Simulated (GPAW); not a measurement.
Planning a run of GPAW 26.7.0 on CdSe (honeycomb monolayer). The input:

```python
import json
import numpy as np
from gpaw.mpi import world
from gpaw.response.g0w0 import G0W0

gw = G0W0('full.gpw',
    filename='gw',
    kpts=[0],
    bands=(7, 11),
    ecut=24,
    nbands=48,
    truncation='2D',
    integrate_gamma='sphere',
    q0_correction=True,
    frequencies={'type': 'nonlinear', 'domega0': 0.15, 'omega2': 15.0},
    eta=0.1,
    nblocksmax=True)
gw.calculate()
res = {mode: {k: v for k, v in r.items() if k != 'sigma_eskwn'}
       for mode, r in gw.all_results.items()}

if world.rank == 0:
    with open('result.json', 'w') as f:
        json.dump(res, f, default=lambda x: x.tolist())
```

```sh
mpirun -n 4 gpaw python run.py
```

The stored states that it reads are on a 9×9×1 mesh. The cell holds 2 atoms: 1 Cd and 1 Se. Its edges and angles: a = 4.301 Å, b = 4.301 Å, c = 11.400 Å, α = 90.0°, β = 90.0°, γ = 120.0°. Vacuum lies along c.

**Question.** Estimate wall time and host memory on 4 MPI ranks of Arm Neoverse V1, shared host.

It took 52 s; on shared hardware allow 26 s to 1.7 min. Peak host memory was 1.5 GiB.

The screening grows as filled bands × empty bands × pairs of k points, times the square of the screening basis for the matrix.

[Paths, hosts, dates, memory and timing lines, banners, echoed tables and standing remarks are left out of the program output.]

[Logs are printed without paths, hosts, clocks, repeated set-up lines and the standing remarks that a program may print on its own settings, such as how far it seeks lower states.]

[Runs of the session that timed out or met a known fault of the program may be left out.]

[Hosts, paths, dates, database ids (printed as entryN), source tags and the programs' standing remarks are cut or masked in the printed files.]
